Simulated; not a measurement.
## I(V) of Al(100) + 1 ML N (top) / vacuum / Al(100)

Does a monolayer on one electrode make the current depend on the sign of the bias? Case: Al(100) + 1 ML N (top) / vacuum / Al(100).

Program: an electronic-structure code. Level of theory: plane-wave DFT, PBE, PAW files; relaxation of a short slab with its outermost layers held, in the first sound run; inputs show where later runs differ. Results are calculated unless marked as measured.

## Step 1: Set-up

The cell holds 9 atoms: 8 Al and 1 N. Its edges and angles: a = 2.862 Å, b = 2.862 Å, c = 34.325 Å, α = 90.0°, β = 90.0°, γ = 90.0°. It derives from Al. Vacuum lies along c.

## Step 2: Relaxation of a short slab

The distances at the junction aren't known in advance. A short slab of four layers a side finds them cheaply; its lowest layers are held, and so are the top ones, which fixes the distance between the electrodes.

Contents of input.yaml:

```yaml
crystal:
  lattice:
    - [2.862347037, 0.0, 0.0]
    - [0.0, 2.862347037, 0.0]
    - [0.0, 0.0, 34.3250835185]
  atoms:
    - { symbol: Al, position: [0.5, 0.5, 0.1747992834] }
    - { symbol: Al, position: [0.0, 0.0, 0.2337644713] }
    - { symbol: Al, position: [0.5, 0.5, 0.2927296592] }
    - { symbol: Al, position: [0.0, 0.0, 0.3516948471] }
    - { symbol: "N", position: [0.0, 0.0, 0.4152394418] }
    - { symbol: Al, position: [0.0, 0.0, 0.5609055112] }
    - { symbol: Al, position: [0.5, 0.5, 0.6198706991] }
    - { symbol: Al, position: [0.0, 0.0, 0.6788358871] }
    - { symbol: Al, position: [0.5, 0.5, 0.737801075] }
kpoints:
  mp_grid: { grid: [9, 9, 1] }
hamiltonian:
  xc: pbe
scf:
  occupations: { method: fermi_dirac, width: 0.1 }
relax:
  f_tol: 0.03
  max_steps: 80
  constraints: [{ sites: [0, 1, 8, 7] }]
output:
  write_potential: true
  write_density: true
  volumetric_format: npy
```

Started as:

```sh
$ dft run input.yaml --threads 8 --pin off --max-ram 14336MiB --backend cpu --events-out ev --progress --plain --runs-dir out
```

Numbers of over 12 decimals in the logs are rounded to 6 here.

Log:

```text
Engine: dft, aarch64-unknown-linux-gnu
Pseudopotentials: kind: paw
Pseudopotential: Al, paw, valence charge 3, recommended cutoff 420 eV (normal), Al.paw
Pseudopotential: N, paw, valence charge 5, recommended cutoff 420 eV (normal), N.paw
Functional definition: PBE
  parameter kappa = 0.804
  parameter beta = 0.066725
  exchange = pbe_x(kappa = kappa, mu = beta*pi^2/3)
  correlation = pbe_c(beta = beta)
Crystal: 9 atoms, lattice volume = 281.226 Å³
Basis set: ecut = 420 eV, 5519 PW (Γ), exchange–correlation on 40×40×480 points (8 copies of the dense FFT grid, shifted against one another)
Bands: 24, of which v1, the nominal top of the filled ones, is band 15 counted from 1 (14 counted from 0)
Symmetry: 8 space group operations
Space group: P4mm (ITA 99), of the structure as read, at distance tolerance 6.6e-5 Å
k-points: 15 of 81
Non-local potential: Al, projectors of the file, l = 0: 2, l = 1: 2, l = 2: 1
Non-local potential: N, projectors of the file, l = 0: 2, l = 1: 2, l = 2: 1
PAW form: soft (Blöchl's): semilocal exchange-correlation on the pseudo side does not see the compensation charge
PAW one-centre angular grid: Al, 110 points (default); XC on 64 Gauss nodes
PAW one-centre angular grid: N, 110 points (default); XC on 64 Gauss nodes
Initial density: superposition of atomic densities (neutral atoms: chi_scale 0, normalization atom), corrected by the library's trained network
Initial wavefunctions: pseudopotential atomic-orbital guess
Functional: x = pbe(κ = 0.804, μ = 0.219515), c = pbe(β = 0.066725)
SCF iter   1: F=—  HF=-4681.758997 eV  |F-HF|=—  |Δ(HF+E_count)|=         —  Δρ=5.15e-2  dr2=3.65e2  ethr=1.77e-3  ⟨swp⟩=9.6  Hψ=2426  notcnv=0
preconditioner: auto → LDOS  [metal: Δε(μ)=0.048 eV  Ē_g=6.721 eV  σ=0.100 eV  W_gap=0.12  n_scr=20 (ndim 8)  ℏωp=11.9 eV  f_vac=0.340  D(μ)=6.01/eV (n_scr^D=20)  β→1.0]
SCF iter   2: F=—  HF=-4678.172099 eV  |F-HF|=—  |Δ(HF+E_count)|=    3.59e0  Δρ=1.64e-2  dr2=1.21e1  ethr=1.77e-3  ⟨swp⟩=3.5  Hψ=769  notcnv=0  defer=7
SCF iter   3: F=—  HF=-4678.119139 eV  |F-HF|=—  |Δ(HF+E_count)|=   5.30e-2  Δρ=3.80e-3  dr2=7.95e-1  ethr=1.77e-3  ⟨swp⟩=3.3  Hψ=793  notcnv=0  defer=6
SCF iter   4: F=—  HF=-4678.099584 eV  |F-HF|=—  |Δ(HF+E_count)|=   1.96e-2  Δρ=8.78e-4  dr2=2.47e-2  ethr=1.77e-3  ⟨swp⟩=1.9  Hψ=401  notcnv=0  defer=6
SCF iter   5: F=—  HF=-4678.101461 eV  |F-HF|=—  |Δ(HF+E_count)|=   1.88e-3  Δρ=2.29e-4  dr2=1.97e-3  ethr=8.53e-5  ⟨swp⟩=2.0  Hψ=452  notcnv=0  defer=7
SCF iter   6: F=—  HF=-4678.101977 eV  |F-HF|=—  |Δ(HF+E_count)|=   5.16e-4  Δρ=6.98e-5  dr2=8.46e-5  ethr=6.79e-6  ⟨swp⟩=1.9  Hψ=480  notcnv=0  defer=6
SCF iter   7: F=-4678.101975 eV  HF=-4678.101980 eV  |F-HF|=5.26e-6  |Δ(HF+E_count)|=   3.04e-6  Δρ=2.02e-5  dr2=6.80e-6  ethr=7.76e-8  ⟨swp⟩=12.6  Hψ=3230  notcnv=0
SCF 1 converged in 7 iterations: F = -4678.101975 eV  dr2 = 6.80e-6
  Residual-converged pass: ⟨swp⟩=1.1  Hψ=425  notcnv=0  max |occ|·‖R‖ = 7.0e-9 eV (tolerance 1.0e-8 eV)  dr2=6.80e-6  dr2_onsite=2.47e-8  max |Δocc| = 1.3e-10
  greatest PAW one-centre occupation: 0.849 electrons in one spin orbital (limit 2), on the N atom at site 4 (counted from 0), in its partial waves of l = 0
relax step   1: F+E_penalty+E_count = -4678.10197472 eV  Δ(F+E_penalty+E_count) = +0.000e0 eV  max|allowed force component| = 2.770e0 eV/Å  Δτ_max = 0.0000 Å  (7 SCF iters, dr2 threshold 2.25e-5 eV, accepted)
Initial density: handed on by an earlier stage of this run
Initial wavefunctions: those handed on with the density
SCF iter   1: F=—  HF=-4678.950121 eV  |F-HF|=—  |Δ(HF+E_count)|=         —  Δρ=2.28e-2  dr2=1.01e1  ethr=3.10e-3  ⟨swp⟩=3.9  Hψ=1189  notcnv=0  defer=4
preconditioner: auto → LDOS  [metal: Δε(μ)=0.090 eV  Ē_g=6.626 eV  σ=0.100 eV  W_gap=0.22  n_scr=20 (ndim 8)  ℏωp=11.9 eV  f_vac=0.338  D(μ)=4.95/eV (n_scr^D=18)  β→1.0]
SCF iter   2: F=—  HF=-4678.701964 eV  |F-HF|=—  |Δ(HF+E_count)|=   2.48e-1  Δρ=5.58e-3  dr2=9.04e-2  ethr=3.10e-3  ⟨swp⟩=2.1  Hψ=602  notcnv=0  defer=6
SCF iter   3: F=—  HF=-4678.725018 eV  |F-HF|=—  |Δ(HF+E_count)|=   2.31e-2  Δρ=2.31e-3  dr2=7.56e-2  ethr=3.12e-4  ⟨swp⟩=2.1  Hψ=687  notcnv=0  defer=7
SCF iter   4: F=—  HF=-4678.724004 eV  |F-HF|=—  |Δ(HF+E_count)|=   1.01e-3  Δρ=9.21e-4  dr2=1.33e-2  ethr=2.61e-4  ⟨swp⟩=1.3  Hψ=370  notcnv=0  defer=7
SCF iter   5: F=—  HF=-4678.723770 eV  |F-HF|=—  |Δ(HF+E_count)|=   2.34e-4  Δρ=1.29e-4  dr2=1.79e-4  ethr=4.59e-5  ⟨swp⟩=1.0  Hψ=351  notcnv=0  defer=7
SCF iter   6: F=-4678.723800 eV  HF=-4678.723808 eV  |F-HF|=8.26e-6  |Δ(HF+E_count)|=   3.80e-5  Δρ=5.30e-5  dr2=1.02e-5  ethr=3.45e-7  ⟨swp⟩=11.1  Hψ=3195  notcnv=0
SCF 2 converged in 6 iterations: F = -4678.723800 eV  dr2 = 1.02e-5
  greatest PAW one-centre occupation: 0.847 electrons in one spin orbital (limit 2), on the N atom at site 4 (counted from 0), in its partial waves of l = 0
relax step   2: F+E_penalty+E_count = -4678.72379978 eV  Δ(F+E_penalty+E_count) = -6.218e-1 eV  max|allowed force component| = 1.609e0 eV/Å  Δτ_max = 0.1948 Å  (6 SCF iters, dr2 threshold 1.00e-4 eV, accepted)
SCF iter   1: F=—  HF=-4679.085816 eV  |F-HF|=—  |Δ(HF+E_count)|=         —  Δρ=3.00e-2  dr2=1.99e1  ethr=3.10e-3  ⟨swp⟩=4.7  Hψ=1296  notcnv=0  defer=3
preconditioner: auto → LDOS  [metal: Δε(μ)=0.057 eV  Ē_g=6.699 eV  σ=0.100 eV  W_gap=0.14  n_scr=20 (ndim 8)  ℏωp=11.9 eV  f_vac=0.339  D(μ)=4.63/eV (n_scr^D=18)  β→1.0]
SCF iter   2: F=—  HF=-4678.699478 eV  |F-HF|=—  |Δ(HF+E_count)|=   3.86e-1  Δρ=6.35e-3  dr2=4.78e-1  ethr=3.10e-3  ⟨swp⟩=2.3  Hψ=661  notcnv=0  defer=6
SCF iter   3: F=—  HF=-4678.731227 eV  |F-HF|=—  |Δ(HF+E_count)|=   3.17e-2  Δρ=2.35e-3  dr2=6.28e-2  ethr=1.65e-3  ⟨swp⟩=1.7  Hψ=430  notcnv=0  defer=7
SCF iter   4: F=—  HF=-4678.729662 eV  |F-HF|=—  |Δ(HF+E_count)|=   1.56e-3  Δρ=5.78e-4  dr2=6.16e-3  ethr=2.17e-4  ⟨swp⟩=2.1  Hψ=509  notcnv=0  defer=8
SCF iter   5: F=—  HF=-4678.729454 eV  |F-HF|=—  |Δ(HF+E_count)|=   2.08e-4  Δρ=1.33e-4  dr2=1.96e-4  ethr=2.13e-5  ⟨swp⟩=1.9  Hψ=512  notcnv=0  defer=8
SCF iter   6: F=-4678.729466 eV  HF=-4678.729468 eV  |F-HF|=1.45e-6  |Δ(HF+E_count)|=   1.38e-5  Δρ=2.45e-5  dr2=2.29e-6  ethr=3.45e-7  ⟨swp⟩=11.8  Hψ=3192  notcnv=0
SCF 3 converged in 6 iterations: F = -4678.729466 eV  dr2 = 2.29e-6
  Residual-converged pass: ⟨swp⟩=1.0  Hψ=420  notcnv=0  max |occ|·‖R‖ = 7.0e-9 eV (tolerance 1.0e-8 eV)  dr2=2.29e-6  dr2_onsite=6.19e-8  max |Δocc| = 1.0e-10
relax step   3: F+E_penalty+E_count = -4678.72946632 eV  Δ(F+E_penalty+E_count) = -5.667e-3 eV  max|allowed force component| = 2.505e0 eV/Å  Δτ_max = 0.1921 Å  (6 SCF iters, dr2 threshold 1.00e-4 eV, accepted)
[...]
relax step   4: F+E_penalty+E_count = -4678.84274440 eV  Δ(F+E_penalty+E_count) = -1.133e-1 eV  max|allowed force component| = 3.495e-1 eV/Å  Δτ_max = 0.1826 Å  (5 SCF iters, dr2 threshold 1.00e-4 eV, accepted)
[...]
relax step   5: F+E_penalty+E_count = -4678.85173020 eV  Δ(F+E_penalty+E_count) = -8.986e-3 eV  max|allowed force component| = 4.792e-2 eV/Å  Δτ_max = 0.1062 Å  (5 SCF iters, dr2 threshold 7.64e-6 eV, accepted)
SCF iter   1: F=—  HF=-4678.852321 eV  |F-HF|=—  |Δ(HF+E_count)|=         —  Δρ=6.37e-4  dr2=1.64e-2  ethr=1.43e-3  ⟨swp⟩=2.1  Hψ=704  notcnv=0  defer=9
preconditioner: auto → LDOS  [metal: Δε(μ)=0.042 eV  Ē_g=6.574 eV  σ=0.100 eV  W_gap=0.10  n_scr=20 (ndim 8)  ℏωp=11.9 eV  f_vac=0.338  D(μ)=4.92/eV (n_scr^D=18)  β→1.0]
SCF iter   2: F=—  HF=-4678.852010 eV  |F-HF|=—  |Δ(HF+E_count)|=   3.11e-4  Δρ=1.16e-4  dr2=1.29e-4  ethr=5.64e-5  ⟨swp⟩=1.0  Hψ=480  notcnv=0  defer=9
SCF iter   3: F=—  HF=-4678.852005 eV  |F-HF|=—  |Δ(HF+E_count)|=   4.40e-6  Δρ=3.98e-5  dr2=2.35e-5  ethr=4.45e-7  ⟨swp⟩=2.1  Hψ=584  notcnv=0  defer=9
SCF iter   4: F=—  HF=-4678.852428 eV  |F-HF|=—  |Δ(HF+E_count)|=   4.23e-4  Δρ=7.45e-6  dr2=2.38e-7  ethr=8.09e-8  ⟨swp⟩=2.5  Hψ=542  notcnv=0  defer=9
SCF iter   5: F=-4678.852428 eV  HF=-4678.852428 eV  |F-HF|=3.40e-8  |Δ(HF+E_count)|=   1.66e-7  Δρ=2.56e-6  dr2=6.11e-8  ethr=3.45e-10  ⟨swp⟩=10.5  Hψ=2555  notcnv=0
SCF 6 converged in 5 iterations: F = -4678.852428 eV  dr2 = 6.11e-8
relax step   6: F+E_penalty+E_count = -4678.85242800 eV  Δ(F+E_penalty+E_count) = -6.978e-4 eV  max|allowed force component| = 5.361e-3 eV/Å  Δτ_max = 0.0227 Å  (5 SCF iters, accepted)
NSCF: frozen V_eff on 15 k-points
the band table was solved once a step of the walk had ended and its energy, with any forces and stress, was formed, with the checks that follow a solve (2800 applications of the Hamiltonian). They found nothing against the state; the energy, forces and stress were not computed again (output.eigenvalues in the input reference)
WARN: The input density's exchange-correlation potential varies sharply where the density is thin. Do not read a vacuum level from v_tot or v_xc, or from such a field of the output density. On a cell that repeats whose density bears no net charge and no dipole along the vacuum's axis use v_es (v_loc + v_h of the components); under efield.dipole_correction with no amplitude use v_es + v_field, which holds any external [...]
SCF converged after 5 iterations
Free energy (F): -4678.852428 eV
Harris-Foulkes:  -4678.852428 eV  (|F-HF|=3.40e-8)
Internal energy: -4678.696712 eV  (E = F + TS)
E sigma→0 (E₀):  -4678.774570 eV
Entropy (-TS):   -0.155716 eV (-17.302 meV/atom)
Fermi energy:    1.594503 eV
--- Per-component energies (eV) ---
  E_band       = -79.412032
  E_kinetic    = 291.159052
  E_local      = -7345.385056  (includes V_loc(G=0)·N_el)
  E_nonlocal   = 130.953780
  E_hartree    = 3592.678895
  E_xc         = -368.522778
  E_vxc        = -295.198837  (∫ρ·V_xc dr)
  E_paw        = -3864.020183  (= ΣΔE_a)
  E_vpaw       = -46.288017  (= ΣTr[D̂ρ^β])
  E_aug_tail   = 0.000063  (compensation charges beyond the density's cutoff)
  E_ewald      = 2884.439515
  E_smearing   = -0.155716  (= −TS)
  E_closure    = 0.000000  (closes the sum)
  Σ components = -4678.852428   (vs F -4678.852428, Δ=0.00e0)
--- Forces (eV/Å), atoms counted from 1 ---
  atom   1  Al    -0.00000000    -0.00000000    -0.05220478
  atom   2  Al     0.00000000    -0.00000000     0.10574757
  atom   3  Al    -0.00000000     0.00000000    -0.00024475
  atom   4  Al     0.00000000    -0.00000000     0.00015997
  atom   5  N      0.00000000     0.00000000     0.00310995
  atom   6  Al    -0.00000000    -0.00000000    -0.00536134
  atom   7  Al     0.00000000     0.00000000     0.00045412
  atom   8  Al    -0.00000000     0.00000000    -0.30915519
  atom   9  Al     0.00000000    -0.00000000     0.25750173
  max |Σ_I F_I| component: 7.28e-6 eV/Å
--- Band table (eV; the first three rows and the last of 15) ---
  k-point 0: bands = [... 11 lower, 2.0332, 2.4911, 2.4911, 2.8356, 4.6809, 5.2159, 6.0019, 6.4244, ... 5 higher]
  k-point 1: bands = [... 11 lower, 1.7611, 2.4266, 2.5297, 3.0365, 4.5104, 4.7422, 4.8989, 5.4110, ... 5 higher]
  k-point 2: bands = [... 11 lower, 0.7128, 1.5523, 1.7208, 2.6291, 2.8068, 2.8736, 2.8854, 3.6567, ... 5 higher]
  k-point 14: bands = [... 11 lower, 0.7359, 0.8175, 0.8362, 1.2987, 1.7158, 1.9510, 1.9541, 2.1745, ... 5 higher]
--- Relaxed structure (6 steps of the walk, 6 accepted, 0 SCFs on fresh bases) ---
  F+E_penalty+E_count = -4678.85242800 eV   max|allowed force component| = 5.361e-3 eV/Å
  atoms:
    - { symbol: Al, position: [0.5, 0.5, 0.174799] }
    - { symbol: Al, position: [0.0, 0.0, 0.233764] }
    - { symbol: Al, position: [0.5, 0.5, 0.294489] }
    - { symbol: Al, position: [7.416031642914197e-19, 0.0, 0.352013] }
    - { symbol: N, position: [-2.4247540728513504e-17, 0.0, 0.404832] }
    - { symbol: Al, position: [-2.046840937503425e-17, 0.0, 0.552120] }
    - { symbol: Al, position: [0.5, 0.5, 0.614107] }
    - { symbol: Al, position: [0.0, 0.0, 0.678836] }
    - { symbol: Al, position: [0.5, 0.5, 0.737801] }
```

The job ended after 12 s (8 threads of Arm Neoverse N1, shared host; peak memory 0.67 GiB).

This run has no spin polarisation although its electron count is odd.

The steps of the relaxation:

| step | energy less that of the first step (eV) | largest force component (eV/Å) |
| --- | --- | --- |
| 1 | 0.0000 | 2.7699 |
| 2 | -0.6218 | 1.6085 |
| 3 | -0.6275 | 2.5054 |
| 4 | -0.7408 | 0.3495 |
| 5 | -0.7498 | 0.0479 |
| 6 | -0.7505 | 0.0054 |

Forces are held to the 8 operations that the run works with; a distortion that breaks them can't arise in this run.

The atoms that moved most (Å):

| atom | dx | dy | dz | length |
| --- | --- | --- | --- | --- |
| N5 | 0.000 | 0.000 | -0.357 | 0.357 |
| Al6 | 0.000 | 0.000 | -0.302 | 0.302 |
| Al7 | 0.000 | 0.000 | -0.198 | 0.198 |
| Al3 | 0.000 | 0.000 | 0.060 | 0.060 |
| Al4 | 0.000 | 0.000 | 0.011 | 0.011 |

The relaxed structure:

```cif
data_structure
_symmetry_space_group_name_H-M 'P 1'
_symmetry_Int_Tables_number 1
_cell_length_a 2.8623
_cell_length_b 2.8623
_cell_length_c 34.3251
_cell_angle_alpha 90.000
_cell_angle_beta 90.000
_cell_angle_gamma 90.000
_cell_volume 281.23
loop_
_atom_site_label
_atom_site_type_symbol
_atom_site_fract_x
_atom_site_fract_y
_atom_site_fract_z
_atom_site_occupancy
Al1 Al 0.50000 0.50000 0.17480 1
Al2 Al 0.00000 0.00000 0.23376 1
Al3 Al 0.50000 0.50000 0.29449 1
Al4 Al 0.00000 0.00000 0.35201 1
N5 N 0.00000 0.00000 0.40483 1
Al6 Al 0.00000 0.00000 0.55212 1
Al7 Al 0.50000 0.50000 0.61411 1
Al8 Al 0.00000 0.00000 0.67884 1
Al9 Al 0.50000 0.50000 0.73780 1
```

This step gave:

```yaml
free_energy: -4678.8524 eV
energy_at_zero_smearing: -4678.7746 eV
fermi_energy: 1.595 eV
```

The largest force component on a free atom ends at 0.0054 eV/Å, under the tolerance of 0.03, after 6 steps.

(Continued in part 2 of 2.)

[Logs are printed without paths, hosts, clocks, repeated set-up lines and the standing remarks that a program may print on its own settings, such as how far it seeks lower states.]

[Hosts, paths, dates, database ids (printed as entryN), source tags and the programs' standing remarks are cut or masked in the printed files.]
